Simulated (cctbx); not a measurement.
# BaZn2Cu2O4: solution and refinement

Cell a = 6.5190 Å, b = 6.5190 Å, c = 6.1910 Å, α = 90.00°, β = 90.00°, γ = 90.00°; space group P4/nbm (no. 125, origin choice 1); content Ba2 Zn4 Cu4 O8.

The data are simulated with cctbx, not measured: Ag Kα, λ = 0.56087 Å, to d = 0.8 Å, 80 % of the full sphere, strongest reflection 70000 counts, noise from counting, a 6 % proportional error and a noise floor of 15 counts (s.d.); no absorption.

Charge flipping in P1 on plain amplitudes to 0.8 Å, δ = 1.1 σ, 30 % of the reflections treated as weak, 100 cycles:

```text
cycle      R  skewness
    0  0.612     0.35
    8  0.457     4.25
   16  0.291     4.98
   24  0.289     5.00
   32  0.291     4.88
   40  0.280     4.74
   48  0.292     4.76
   56  0.285     4.78
   64  0.297     4.86
   72  0.283     4.73
   80  0.293     4.83
   88  0.292     4.73
   96  0.289     4.79
origin shift          correlation  skewness
 0.336  0.966  0.415      0.823      2.38
 0.336  0.466  0.415      0.823      2.39
 0.081  0.712  0.040      0.844      6.91
 0.081  0.212  0.040      0.844      6.91
taken: symmetry correlation 0.844, skewness 6.91
peak      x       y       z  mult  height/sigma
Q1    0.0000  0.0000  0.0000    2     20.6
Q2    0.0000  0.5000  0.2572    4     10.0
Q3    0.2500  0.2500  0.5000    4      8.3
Q4    0.2516  0.2484  0.2252    8      3.6
Q5    0.0000  0.0000  0.5000    2      2.3
Q6    0.0812  0.2650  0.4895   16      1.3
Q7    0.2500  0.2500  0.0000    4      1.3
Q8    0.0000  0.5000  0.0864    4      1.3
Q9    0.0000  0.0000  0.3098    4      1.2
```

The origin is taken among those within 0.04 of the best correlation, by the skewness of the map.

Run time: 0.36 s on 1 thread of Arm Neoverse V2, with other jobs on the host, peak memory 0.08 GiB.

**Question.** Which peaks are atoms, and which elements?

Heights go roughly as Z and multiplicities must add up to the content. First model: Q1 = Ba1 (2 in the cell, height 20.6), Q2 = Zn1 (4 in the cell, height 10.0), Q3 = Cu1 (4 in the cell, height 8.3) and Q4 = O1 (8 in the cell, height 3.6). Against the true structure, Q1 is Ba, Q2 is Zn, Q3 is Cu and Q4 is O; the other peaks are not atoms.

Least squares on F², isotropic:

```text
Rint 0.047, 157 unique reflections to 0.80 A
cycle     R1     wR2    GooF  max shift (A)
   1  0.2445  0.5694  18.047   1.05956
   5  0.0118  0.0308   0.976   0.00000
final R1 0.0118 wR2 0.0308 GooF 0.976  parameters 7  data/parameter 22.4
atom        x        y        z      Ueq    occ   su(xyz)  su(Uiso or U11)
Ba1    0.00000  0.00000  0.00000   0.0079  1.000  0.00000  0.0002
Zn1    0.00000  0.50000  0.23952   0.0079  1.000  0.00008  0.0002
Cu1    0.25000  0.25000  0.50000   0.0091  1.000  0.00000  0.0002
O1     0.28276  0.21724  0.22026   0.0149  1.000  0.00040  0.0004
difference map: max 0.86 min -0.52 rms 0.15
Q1    0.0000  0.0000  0.1278    4    0.86  0.79 A from Ba1
Q2    0.0000  0.5000  0.0000    2    0.78  1.48 A from Zn1
Q3    0.2500  0.2500  0.5000    4    0.44  0.00 A from Cu1
Q4    0.1038  0.1038  0.0000    8    0.43  0.96 A from Ba1
Q5    0.1182  0.1763  0.5712   16    0.42  1.08 A from Cu1
```

Anisotropic refinement:

```text
Rint 0.047, 157 unique reflections to 0.80 A
cycle     R1     wR2    GooF  max shift (A)
   1  0.0118  0.0308   1.008   0.00049
   2  0.0108  0.0295   0.964   0.00000
final R1 0.0108 wR2 0.0295 GooF 0.964  parameters 16  data/parameter 9.8
atom        x        y        z      Ueq    occ   su(xyz)  su(Uiso or U11)
Ba1    0.00000  0.00000  0.00000   0.0079  1.000  0.00000  0.0002
Zn1    0.00000  0.50000  0.23949   0.0079  1.000  0.00008  0.0002
Cu1    0.25000  0.25000  0.50000   0.0091  1.000  0.00000  0.0002
O1     0.28278  0.21722  0.22033   0.0150  1.000  0.00041  0.0006
difference map: max 0.82 min -0.55 rms 0.15
Q1    0.0000  0.0000  0.1463    4    0.83  0.91 A from Ba1
Q2    0.0000  0.5000  0.0000    2    0.77  1.48 A from Zn1
Q3    0.1171  0.1745  0.5706   16    0.42  1.09 A from Cu1
Q4    0.0986  0.0986  0.0000    8    0.42  0.91 A from Ba1
Q5    0.0974  0.1535  0.2401   16    0.38  1.28 A from O1
Q6    0.2500  0.2500  0.5000    4    0.37  0.00 A from Cu1
```

**Reading.** The refinement ends at R1 = 0.0108, wR2 = 0.0295, GooF = 0.96, with difference density between -0.55 and 0.82 e/Å³. Every site matches the true model in element, within 0.002 Å r.m.s., up to an allowed shift of origin.

True model:

```
atom  mult.       x       y       z  Ueq (Å²)
 Ba1      2     1/2     1/2       0    0.0080
 Zn1      4       0     1/2  0.7605    0.0080
 Cu1      4     1/4     1/4     1/2    0.0093
  O1      8  0.7168  0.7832  0.7794    0.0152
```

The model was made for the exercise: a known structure type with other elements put in, its volume estimated, not relaxed; displacement parameters are assumed.

[Middle refinement cycles are left out of these outputs.]

[Logs are printed without paths, hosts, clocks, repeated set-up lines and the standing remarks that a program may print on its own settings, such as how far it seeks lower states.]
